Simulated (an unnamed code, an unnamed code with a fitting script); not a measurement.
## SiO2 (P3_221): the order of polymorphs from LDA to RPA

Wanted: the order of polymorphs of SiO2 (P3_221), rung by rung, with cost.

Main program and level: unnamed code; density functionals and EXX+RPA, plane waves.

## (1) The structure

It takes space group P3_221 (No. 154, trigonal). The conventional cell has a = 4.869 Å, b = 4.869 Å, c = 5.377 Å, α = 90.00°, β = 90.00°, γ = 120.00°. Nearest to Si lie 4 O at 1.61 to 1.62 Å. Nearest to O lie 2 Si at 1.61 to 1.62 Å. Farther neighbours and most contacts between anions are not listed.

The structure was relaxed with r2SCAN+rVV10. The runs that relaxed it are not among those shown. The program's search for lower electronic states was switched off, so nothing shows that the state found is the lowest. The default PAW set here is soft_2. Its files were made with PBE; for other functionals the partial waves and projectors stay those of PBE.

## (2) Energy LDA (polymorph P3_221)

This step: DFT, LDA, plane waves, PAW.

input.yaml

```yaml
crystal:
  lattice:
    - [4.868961671, 0.0, 0.0]
    - [-2.4344808355, 4.2166444971, 0.0]
    - [0.0, 0.0, 5.3770463859]
  atoms:
    - { symbol: Si, position: [0.4640375417, 0.0, 0.6666666667] }
    - { symbol: Si, position: [0.0, 0.4640375417, 0.3333333333] }
    - { symbol: Si, position: [0.5359624583, 0.5359624583, 0.0] }
    - { symbol: O, position: [0.41067032, 0.2771983306, 0.7780634416] }
    - { symbol: O, position: [0.7228016694, 0.1334719894, 0.4447301082] }
    - { symbol: O, position: [0.8665280106, 0.58932968, 0.1113967749] }
    - { symbol: O, position: [0.2771983306, 0.41067032, 0.2219365584] }
    - { symbol: O, position: [0.1334719894, 0.7228016694, 0.5552698918] }
    - { symbol: O, position: [0.58932968, 0.8665280106, 0.8886032251] }
kpoints:
  mp_grid: { grid: [6, 6, 6] }
hamiltonian:
  xc: lda
scf:
  occupations: { method: fixed }
  n_extra_bands: 7
  lower_state_search: "off"
  convergence: { dr2_threshold: 1.0e-09 }
output:
  eigenvalues: true
basis:
  ecutwfc: 650
```

The run is started by

```sh
$ dft run input.yaml --threads 20 --pin off --max-ram 73728MiB --backend cpu --events-out ev --progress --plain --runs-dir out
```

Numbers of over 12 decimals in the logs are rounded to 6 here.

What it wrote:

```text
scf.n_extra_bands = 7 over 24 filled bands (N_el = 48.0): the run solves 31 bands
Engine: dft, aarch64-unknown-linux-gnu
Pseudopotentials: kind: paw
Pseudopotential: Si, paw, valence charge 4, recommended cutoff 420 eV (normal), Si.paw
Pseudopotential: O, paw, valence charge 6, recommended cutoff 420 eV (normal), O.paw
Functional definition: SPW92
  exchange = slater_x
  correlation = pw_c
Crystal: 9 atoms, lattice volume = 110.394 Å³
Basis set: ecut = 650 eV, 4133 PW (Γ)
Bands: 31, of which v1, the nominal top of the filled ones, is band 24 counted from 1 (23 counted from 0)
Symmetry: 6 space group operations
Space group: P3221 (ITA 154), of the structure as read, at distance tolerance 4.8e-5 Å
k-points: 34 of 216 (time reversal used)
Non-local potential: Si, projectors of the file, l = 0: 2, l = 1: 2, l = 2: 2
Non-local potential: O, projectors of the file, l = 0: 2, l = 1: 2, l = 2: 1
PAW form: soft (Blöchl's): semilocal exchange-correlation on the pseudo side does not see the compensation charge
PAW frozen core: Si, regenerated for the run's functional, and the local potential with it (the file was generated under x = pbe(κ = 0.804, μ = 0.219515), c = pbe(β = 0.066725))
PAW frozen core: O, regenerated for the run's functional, and the local potential with it (the file was generated under x = pbe(κ = 0.804, μ = 0.219515), c = pbe(β = 0.066725))
PAW one-centre angular grid: Si, 110 points (default); XC on 64 Gauss nodes
PAW one-centre angular grid: O, 110 points (default); XC on 64 Gauss nodes
Initial density: superposition of atomic densities (neutral atoms: chi_scale 0, normalization atom), corrected by the library's trained network
Initial wavefunctions: pseudopotential atomic-orbital guess
Functional: x = slater, c = lda
SCF iter   1: F=—  HF=-5168.264547 eV  |F-HF|=—  |Δ(HF+E_count)|=         —  Δρ=1.39e-2  dr2=1.91e-1  ethr=1.77e-3  ⟨swp⟩=5.0  Hψ=4895  notcnv=0  defer=138
preconditioner: auto → Resta (q_TF=auto, 2.375 Å⁻¹)  ε∞=3.3  [insulator: Δε(μ)=5.632 eV  Ē_g=16.158 eV  n_scr=22 (ndim 8)  ℏωp=24.5 eV  f_vac=0.095  ε∞_Penn≈3.3]
SCF iter   2: F=—  HF=-5168.210374 eV  |F-HF|=—  |Δ(HF+E_count)|=   5.42e-2  Δρ=3.93e-3  dr2=6.09e-3  ethr=3.98e-4  ⟨swp⟩=2.1  Hψ=1972  notcnv=0  defer=166
SCF iter   3: F=—  HF=-5168.208710 eV  |F-HF|=—  |Δ(HF+E_count)|=   1.66e-3  Δρ=1.86e-3  dr2=2.21e-3  ethr=1.27e-5  ⟨swp⟩=2.1  Hψ=1382  notcnv=0  defer=168
SCF iter   4: F=—  HF=-5168.208076 eV  |F-HF|=—  |Δ(HF+E_count)|=   6.34e-4  Δρ=1.60e-4  dr2=3.66e-5  ethr=4.60e-6  ⟨swp⟩=3.0  Hψ=1656  notcnv=0  defer=168
SCF iter   5: F=—  HF=-5168.208086 eV  |F-HF|=—  |Δ(HF+E_count)|=   1.02e-5  Δρ=2.45e-5  dr2=6.37e-7  ethr=7.63e-8  ⟨swp⟩=2.0  Hψ=1793  notcnv=0  defer=119
SCF iter   6: F=—  HF=-5168.208125 eV  |F-HF|=—  |Δ(HF+E_count)|=   3.88e-5  Δρ=4.50e-6  dr2=2.20e-8  ethr=1.33e-9  ⟨swp⟩=2.9  Hψ=1918  notcnv=0  defer=79
SCF iter   7: F=-5168.208125 eV  HF=-5168.208125 eV  |F-HF|=6.85e-10  |Δ(HF+E_count)|=   2.26e-8  Δρ=8.77e-7  dr2=9.40e-10  ethr=2.08e-12  ⟨swp⟩=11.9  Hψ=4710  notcnv=0
SCF 1 converged in 7 iterations: F = -5168.208125 eV  dr2 = 9.40e-10
[...]
SCF converged after 7 iterations
Free energy (F): -5168.208125 eV
Harris-Foulkes:  -5168.208125 eV  (|F-HF|=6.85e-10)
Internal energy: -5168.208125 eV  (E = F + TS)
E sigma→0 (E₀):  -5168.208125 eV
Fermi energy:    2.437368 eV
--- Per-component energies (eV) ---
  E_band       = -206.332933
  E_kinetic    = 1199.698581
  E_local      = -2876.697863  (includes V_loc(G=0)·N_el)
  E_nonlocal   = 377.442701
  E_hartree    = 1018.223355
  E_xc         = -602.238583
  E_vxc        = -704.757052  (∫ρ·V_xc dr)
  E_paw        = -2349.121192  (= ΣΔE_a)
  E_vpaw       = -238.468834  (= ΣTr[D̂ρ^β])
  E_aug_tail   = 0.002813  (compensation charges beyond the density's cutoff)
  E_ewald      = -1936.352459
  E_core_change = 0.834521  (= ΣΔE_core)
  E_smearing   = -0.000000  (= −TS)
  E_closure    = -0.000000  (closes the sum)
  Σ components = -5168.208125   (vs F -5168.208125, Δ=0.00e0)
--- Band table (eV; the first three rows and the last of 34) ---
  k-point 0: bands = [... 20 lower, 1.3875, 1.5742, 2.1540, 2.1540, 8.2228, 11.4639, 11.4639, 12.1310, ... 3 higher]
  k-point 1: bands = [... 20 lower, 1.3738, 1.6555, 2.1788, 2.2876, 8.5091, 11.3019, 11.5373, 11.7878, ... 3 higher]
  k-point 2: bands = [... 20 lower, 1.2314, 1.8711, 2.3073, 2.3108, 9.2506, 11.1053, 11.3497, 11.4272, ... 3 higher]
  k-point 33: bands = [... 20 lower, 1.4970, 1.6896, 1.8668, 1.8668, 11.3109, 11.9084, 11.9084, 12.2648, ... 3 higher]
```

Elapsed: 2.9 s, on 20 threads of Arm Neoverse V2, shared host; peak memory 0.93 GiB.

Total energy -5168.2081 eV.

## (3) Energy r2SCAN (polymorph P3_221)

r2SCAN sits between gradient functionals and hybrids in what it does to gaps, at little more than semilocal cost.

This step: DFT, r2SCAN, plane waves, PAW.

Changes to input.yaml since step 2:

```diff
@@ -18,3 +18,3 @@
 hamiltonian:
-  xc: lda
+  xc: r2scan
 scf:
```

What it wrote:

```text
[...]
Crystal: 9 atoms, lattice volume = 110.394 Å³
Basis set: ecut = 650 eV, 4133 PW (Γ), exchange–correlation on 180×180×180 points (64 copies of the dense FFT grid, shifted against one another)
Bands: 31, of which v1, the nominal top of the filled ones, is band 24 counted from 1 (23 counted from 0)
Symmetry: 6 space group operations
[...]
k-points: 34 of 216 (time reversal used)
[...]
--- Band table (eV; the first three rows and the last of 34) ---
  k-point 0: bands = [... 20 lower, 1.2577, 1.4485, 2.0406, 2.0406, 9.0023, 12.4566, 12.4566, 13.1524, ... 3 higher]
  k-point 1: bands = [... 20 lower, 1.2539, 1.5291, 2.0576, 2.1670, 9.2925, 12.3349, 12.4913, 12.7372, ... 3 higher]
  k-point 2: bands = [... 20 lower, 1.1146, 1.7430, 2.1785, 2.1836, 10.0526, 12.0099, 12.3004, 12.4660, ... 3 higher]
  k-point 33: bands = [... 20 lower, 1.3699, 1.5652, 1.7479, 1.7479, 12.3460, 12.8918, 12.8918, 13.2684, ... 3 higher]
[key lines of the parts left out:]
SCF converged after 8 iterations
Free energy (F): -5340.304631 eV
Fermi energy:    2.312951 eV
```

Run time: 8.6 s. Hardware: 20 threads; peak memory 1.3 GiB.

Total energy -5340.3046 eV.

## (4) Energy r2SCAN+rVV10 (polymorph P3_221)

This step: DFT, r2SCAN with rVV10, plane waves, PAW.

Changes to input.yaml since step 3:

```diff
@@ -19,2 +19,3 @@
   xc: r2scan
+  dispersion: rvv10
 scf:
```

What it wrote:

```text
[...]
Crystal: 9 atoms, lattice volume = 110.394 Å³
Basis set: ecut = 650 eV, 4133 PW (Γ), exchange–correlation on 192×192×200 points (64 copies of the dense FFT grid, shifted against one another)
Bands: 31, of which v1, the nominal top of the filled ones, is band 24 counted from 1 (23 counted from 0)
Symmetry: 6 space group operations
[...]
k-points: 34 of 216 (time reversal used)
[...]
--- Band table (eV; the first three rows and the last of 34) ---
  k-point 0: bands = [... 20 lower, 1.2458, 1.4384, 2.0314, 2.0314, 8.9013, 12.3794, 12.3794, 13.0824, ... 3 higher]
  k-point 1: bands = [... 20 lower, 1.2415, 1.5192, 2.0489, 2.1585, 9.1931, 12.2730, 12.3944, 12.6526, ... 3 higher]
  k-point 2: bands = [... 20 lower, 1.1019, 1.7338, 2.1706, 2.1755, 9.9567, 11.9206, 12.1958, 12.4093, ... 3 higher]
  k-point 33: bands = [... 20 lower, 1.3599, 1.5561, 1.7384, 1.7384, 12.3184, 12.8040, 12.8040, 13.1876, ... 3 higher]
[key lines of the parts left out:]
SCF converged after 8 iterations
Free energy (F): -5337.132442 eV
Fermi energy:    2.305599 eV
```

The job ended after 19 s (20 threads; peak memory 1.4 GiB).

Total energy -5337.1324 eV.

## (5) Energy r2SCAN-D4 (polymorph P3_221)

This step: DFT, r2SCAN with D4 dispersion, plane waves, PAW.

Changes to input.yaml since step 4:

```diff
@@ -19,3 +19,3 @@
   xc: r2scan
-  dispersion: rvv10
+  dispersion: d4
 scf:
```

What it wrote:

```text
[...]
Crystal: 9 atoms, lattice volume = 110.394 Å³
Basis set: ecut = 650 eV, 4133 PW (Γ), exchange–correlation on 180×180×180 points (64 copies of the dense FFT grid, shifted against one another)
Bands: 31, of which v1, the nominal top of the filled ones, is band 24 counted from 1 (23 counted from 0)
Symmetry: 6 space group operations
[...]
k-points: 34 of 216 (time reversal used)
[...]
--- Band table (eV; the first three rows and the last of 34) ---
  k-point 0: bands = [... 20 lower, 1.2577, 1.4485, 2.0406, 2.0406, 9.0023, 12.4566, 12.4566, 13.1524, ... 3 higher]
  k-point 1: bands = [... 20 lower, 1.2539, 1.5291, 2.0576, 2.1670, 9.2925, 12.3349, 12.4913, 12.7372, ... 3 higher]
  k-point 2: bands = [... 20 lower, 1.1146, 1.7430, 2.1785, 2.1836, 10.0526, 12.0099, 12.3004, 12.4660, ... 3 higher]
  k-point 33: bands = [... 20 lower, 1.3699, 1.5652, 1.7479, 1.7479, 12.3460, 12.8918, 12.8918, 13.2684, ... 3 higher]
[key lines of the parts left out:]
SCF converged after 8 iterations
Free energy (F): -5340.957942 eV
Fermi energy:    2.312951 eV
```

Wall time 8 s (20 threads); peak memory 1.3 GiB; 38 s of CPU time.

Total energy -5340.9579 eV.

## (6) Energy HSE06 (polymorph P3_221)

HSE06 mixes in a quarter of exact exchange at short range. Exchange couples all pairs of k points, which makes a full band path dear, so levels are read on the mesh and at chosen points.

This step: DFT, HSE06, plane waves, PAW.

Changes to input.yaml since step 5:

```diff
@@ -16,6 +16,5 @@
 kpoints:
-  mp_grid: { grid: [6, 6, 6] }
+  mp_grid: { grid: [3, 3, 2] }
 hamiltonian:
-  xc: r2scan
-  dispersion: d4
+  xc: hse06
 scf:
```

What it wrote:

```text
[...]
exact exchange: scf.exx.singularity resolves to wigner_seitz, which cuts the screened interaction at the faces of the exchange supercell's Wigner-Seitz cell, so that each pair interacts once, at the shortest of its separations (the periodic images that this leaves out come, for a point-like exchange hole, to about 0.001 eV on a filled level). The cut falls within the interaction's reach, and what an exchange supercel [...]
[...]
Fermi energy:    1.436922 eV
[...]
--- Band table (eV; the first three rows and the last of 6) ---
  k-point 0: bands = [... 20 lower, 0.3403, 0.5256, 1.1507, 1.1507, 9.3099, 12.7199, 12.7199, 13.4278, ... 3 higher]
  k-point 1: bands = [... 20 lower, 0.1393, 1.1087, 1.1087, 1.3550, 11.3759, 11.3759, 12.4691, 13.1765, ... 3 higher]
  k-point 2: bands = [... 20 lower, 0.3829, 0.5888, 1.1782, 1.3368, 10.8405, 12.8655, 12.8819, 13.3750, ... 3 higher]
  k-point 5: bands = [... 20 lower, 0.4616, 0.6641, 0.8473, 0.8473, 12.6348, 13.1809, 13.1809, 13.5638, ... 3 higher]
[key lines of the parts left out:]
Free energy (F): -5323.246179 eV
```

The job ended after 27 s (20 threads; peak memory 1.7 GiB; 61 s of CPU time).

Total energy -5323.2462 eV.

## (7) Energy HSE06-D3(BJ) (polymorph P3_221)

This step: DFT, HSE06 with D3(BJ) dispersion, plane waves, PAW.

Changes to input.yaml since step 6:

```diff
@@ -19,2 +19,3 @@
   xc: hse06
+  dispersion: d3bj
 scf:
```

What it wrote:

```text
[...]
Crystal: 9 atoms, lattice volume = 110.394 Å³
Basis set: ecut = 650 eV, 4133 PW (Γ)
Bands: 31, of which v1, the nominal top of the filled ones, is band 24 counted from 1 (23 counted from 0)
Symmetry: 6 space group operations
[...]
k-points: 6 of 18 (time reversal used)
[...]
SCF iter   1: F=—  HF=-5323.527073 eV  |F-HF|=—  |Δ(HF+E_count)|=         —  Δρ=1.43e-3  dr2=7.52e-4  ethr=1.77e-3  ⟨swp⟩=8.0  Hψ=1022  notcnv=0
[...]
Fermi energy:    1.436922 eV
[...]
--- Band table (eV; the first three rows and the last of 6) ---
  k-point 0: bands = [... 20 lower, 0.3403, 0.5256, 1.1507, 1.1507, 9.3099, 12.7199, 12.7199, 13.4278, ... 3 higher]
  k-point 1: bands = [... 20 lower, 0.1393, 1.1087, 1.1087, 1.3550, 11.3759, 11.3759, 12.4691, 13.1765, ... 3 higher]
  k-point 2: bands = [... 20 lower, 0.3829, 0.5888, 1.1782, 1.3368, 10.8405, 12.8655, 12.8819, 13.3750, ... 3 higher]
  k-point 5: bands = [... 20 lower, 0.4616, 0.6641, 0.8473, 0.8473, 12.6348, 13.1809, 13.1809, 13.5638, ... 3 higher]
[key lines of the parts left out:]
Free energy (F): -5324.636520 eV
```

It took 24 s on 20 threads; peak memory 1.7 GiB.

Total energy -5324.6365 eV.

## (8) Energy RPA (polymorph P3_221)

The RPA correlation energy is summed at several response cutoffs, since it converges slowly from above.

This step: EXX+RPA on LDA, plane waves, norm-conserving pseudopotentials.

Changes to input.yaml since step 7:

```diff
@@ -18,7 +18,6 @@
 hamiltonian:
-  xc: hse06
-  dispersion: d3bj
+  xc: lda
+  pseudopotentials: { kind: nc, xc_functional: pbe }
 scf:
   occupations: { method: fixed }
-  n_extra_bands: 7
   lower_state_search: "off"
@@ -26,4 +25,8 @@
 output:
-  eigenvalues: true
+  rpa_energy:
+    ecut_chi_ladder: [132, 154, 176, 198, 220]
+    long_wavelength: optical_limit
+    n_empty_bands: 289
 basis:
-  ecutwfc: 650
+  ecutwfc: 1240.0
+  xc_grid: 3
```

What it wrote:

```text
[...]
Crystal: 9 atoms, lattice volume = 110.394 Å³
Basis set: ecut = 1240 eV, 10855 PW (Γ), exchange–correlation on 180×180×192 points (27 copies of the dense FFT grid, shifted against one another)
Bands: 33, of which v1, the nominal top of the filled ones, is band 24 counted from 1 (23 counted from 0)
Symmetry: 6 space group operations
[...]
k-points: 6 of 18 (time reversal used)
[...]
SCF iter   1: F=—  HF=-3131.839727 eV  |F-HF|=—  |Δ(HF+E_count)|=         —  Δρ=1.23e-1  dr2=1.44e1  ethr=3.10e-3  ⟨swp⟩=5.0  Hψ=970  notcnv=0  defer=30
[...]
SCF iter   9: F=-3127.268250 eV  HF=-3127.268250 eV  |F-HF|=2.82e-11  |Δ(HF+E_count)|=   1.14e-9  Δρ=2.86e-7  dr2=8.06e-11  ethr=2.08e-12  ⟨swp⟩=15.7  Hψ=1145  notcnv=0
SCF 1 converged in 9 iterations: F = -3127.268250 eV  dr2 = 8.06e-11
NSCF: frozen V_eff on 6 k-points
EXX+RPA screening: q 1/6 (q-point 3)
EXX+RPA screening: q 2/6 (q-point 4)
EXX+RPA screening: q 3/6 (q-point 5)
EXX+RPA screening: q 4/6 (q-point 6)
EXX+RPA screening: q 5/6 (q-point 2)
EXX+RPA screening: q 6/6 (q-point 1)
[...]
SCF converged after 9 iterations
Free energy (F): -3127.268250 eV
[...]
Internal energy: -3127.268250 eV  (E = F + TS)
E sigma→0 (E₀):  -3127.268250 eV
Fermi energy:    2.533092 eV
[...]
--- Band table (eV; the first three rows and the last of 6) ---
  k-point 0: bands = [... 20 lower, 1.4771, 1.6664, 2.2460, 2.2460, 8.2002, 11.5786, 11.5786, 12.2329, ... 5 higher]
  k-point 1: bands = [... 20 lower, 1.2500, 2.2296, 2.2296, 2.4623, 10.2299, 10.2299, 11.3280, 11.9939, ... 5 higher]
  k-point 2: bands = [... 20 lower, 1.5024, 1.7207, 2.2873, 2.4389, 9.7044, 11.6945, 11.7227, 12.1936, ... 5 higher]
  k-point 5: bands = [... 20 lower, 1.5893, 1.7817, 1.9562, 1.9562, 11.4328, 11.9911, 11.9911, 12.3406, ... 5 higher]
--- EXX+RPA: 3×3×2 mesh (6 irreducible q, 52/108 k–q pairs), 313 bands' worth read of 318 solved (the sum completed by the states above those read; Γ's head and wings end at those read), 24 occupied, 12 frequency nodes, the response taken to reach 916.5 eV, pair-density box ratio 4, q→0 included in E_x (Coulomb truncated on the Wigner–Seitz cell) and E_c (k·p head, wings) ---
  smallest occupied→empty transition 5.667e0 eV, smallest direct gap 5.954e0 eV
  indirect gap at most 5.667e0 eV, over 6 k-points of the mesh
  bands read: the sum over 313 bands ends inside a degenerate multiplet in 2 slots, whose members it reads at an even weight; the widest, k=0: bands 313 to 314 (counted from 1) at 1/2 each
  E_x                     =      -635.819894 eV
  E_xc[n_v+n_c], E_xc[n_v] =      -893.538413, -678.640100 eV (parent functional, the pass's orbitals; any nonlocal part keeps n_c)
  E_c ladder  E_cut^χ (eV)   ⟨N_G⟩      E_cut^sphere (eV)      E_c (eV)
                  132.00      378.8            131.69        -57.674418
                  154.00      480.8            154.38        -61.564313
                  176.00      585.3            175.99        -64.497307
                  198.00      696.7            197.68        -66.862783
                  220.00      816.5            219.73        -68.814256
  E_c(E_cut→∞)            =       -78.146656 ± 0.499119 eV  (E_cut^-3/2 fit over 5 rungs)
  S(q), 5 of 5 wave vectors   |q| (1/Å)       S_0(q)   S_0 (bands read)   S_RPA(q)   (top rung; structure_factors; the frequency nodes sum S_0 to within 1.3e-6)
    ( 0.0000,  0.3333,  0.0000)    0.49670     0.039269           0.038706   0.024503
    ( 0.0000,  0.0000,  0.5000)    0.58426     0.053538           0.052752   0.033767
    ( 0.0000,  0.3333,  0.5000)    0.76686     0.087689           0.086303   0.056297
    ( 0.3333,  0.3333,  0.0000)    0.86030     0.107571           0.105797   0.070158
    ( 0.3333,  0.3333,  0.5000)    1.03994     0.148577           0.145903   0.099039
  core–valence xc dropped  : E_EXX =     -2869.549731 eV   E_EXX+RPA =     -2947.696387 eV
  core–valence xc semilocal: E_EXX =     -3084.448043 eV   E_EXX+RPA =     -3162.594700 eV
```

It took 4.3 min on 20 threads; peak memory 5.5 GiB; 20 min of CPU time.

This step gave:

```yaml
exact_exchange_energy: -635.8199 eV
rpa_correlation_energy: -78.1467 eV
```

Extrapolated from these cutoffs, the correlation energy is -8.68 eV per atom (fit error 0.06); such a limit moves with the range of cutoffs.

RPA ladder, by row:

```tsv
response cutoff (eV)	mean plane waves	sphere-equivalent cutoff (eV)	correlation energy (eV)
132	378.8	131.7	-57.67
154	480.8	154.4	-61.56
176	585.3	176	-64.5
198	696.7	197.7	-66.86
220	816.5	219.7	-68.81
```

(Part 1 of 2 ends here.)

[Paths, hosts, dates, memory and timing lines, banners, echoed tables and standing remarks are left out of the program output.]

[Logs are printed without paths, hosts, clocks, repeated set-up lines and the standing remarks that a program may print on its own settings, such as how far it seeks lower states.]

[Runs of the session that timed out or met a known fault of the program may be left out.]

[Hosts, paths, dates, database ids (printed as entryN), source tags and the programs' standing remarks are cut or masked in the printed files.]
